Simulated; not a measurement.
## AlAs, zinc blende: band edges under a change of volume

How fast do the gaps move when the cell is scaled evenly? The geometries come from the semilocal relaxation.

Calculated with an electronic-structure code, HSE06, PAW files of the set soft_1, cutoff 600 eV, Fermi–Dirac smearing 0.02 eV, k-mesh 6×6×6, no spin polarisation, no spin-orbit coupling.

Reference cell, relaxed at zero pressure with PBEsol (F-43m): a = 4.0125 Å, b = 4.0125 Å, c = 4.0125 Å, α = 60.00°, β = 60.00°, γ = 60.00°.

```csv
atom,x,y,z
As,0.7500,0.7500,0.7500
Al,0.0000,0.0000,0.0000
```

Levels are read on the k-mesh and along lines from Γ to X = (0.5, 0, 0.5), L = (0.5, 0.5, 0.5), K = (0.375, 0.375, 0.75) and W = (0.5, 0.25, 0.75) in the reciprocal basis of this cell (the letters only name these points), and count from the highest filled level.

| ln(V/V0) | gap (eV) | direct gap at Γ (eV) | lowest empty at X (eV) | lowest empty at L (eV) | lowest empty at K (eV) |
| --- | --- | --- | --- | --- | --- |
| −0.0619 | 1.984 | 3.435 | 1.984 | 3.167 | 2.910 |
| −0.0202 | 2.058 | 3.068 | 2.058 | 2.989 | 2.932 |
| 0.0000 | 2.091 | 2.892 | 2.091 | 2.904 | 2.941 |
| 0.0198 | 2.122 | 2.721 | 2.122 | 2.821 | 2.947 |
| 0.0392 | 2.151 | 2.555 | 2.151 | 2.740 | 2.952 |
| 0.0583 | 2.179 | 2.394 | 2.179 | 2.662 | 2.955 |

**Question.** Fit the direct gap at Γ and give it at ln(V/V0) = −0.0408, a row left out above.

A straight line through the 6 rows: the means are 0.005867 for ln(V/V0) and 2.8442 for the level, Σ(Δx)² = 0.009361 and ΣΔxΔy = −0.08111, so the slope is −0.08111/0.009361 = −8.6652 and the intercept 2.8442 − (−8.6652)(0.005867) = 2.895.

The slope is the volume deformation potential of this gap, −8.67 eV, as a mean over the range. The line gives 3.249 eV. The run itself gives 3.249 eV, so the estimate misses by 0.000 eV; the fitted rows themselves lie up to 0.004 eV off the law.

The gap lies below the direct one at Γ in every row. Spin-orbit coupling, left out here, splits the valence top by 0.1 eV or more with such elements and lowers the gap.

Measured cost of this study's runs, whether or not they are used above (AlAs, 2 atoms, cutoff 600 eV), all on 8 threads of Arm Neoverse V2, shared host:

| run | level | k-mesh | runs | wall time |
| --- | --- | --- | --- | --- |
| cell relaxation | PBEsol | 9×9×9 | 1 | 2 s |
| relaxation of atoms and bands | PBEsol | 8×8×8 | 7 | 1.8 to 1.9 s each |
| SCF and bands | HSE06 | 6×6×6 | 7 | 3 to 3.9 min each |

[Logs are printed without paths, hosts, clocks, repeated set-up lines and the standing remarks that a program may print on its own settings, such as how far it seeks lower states.]
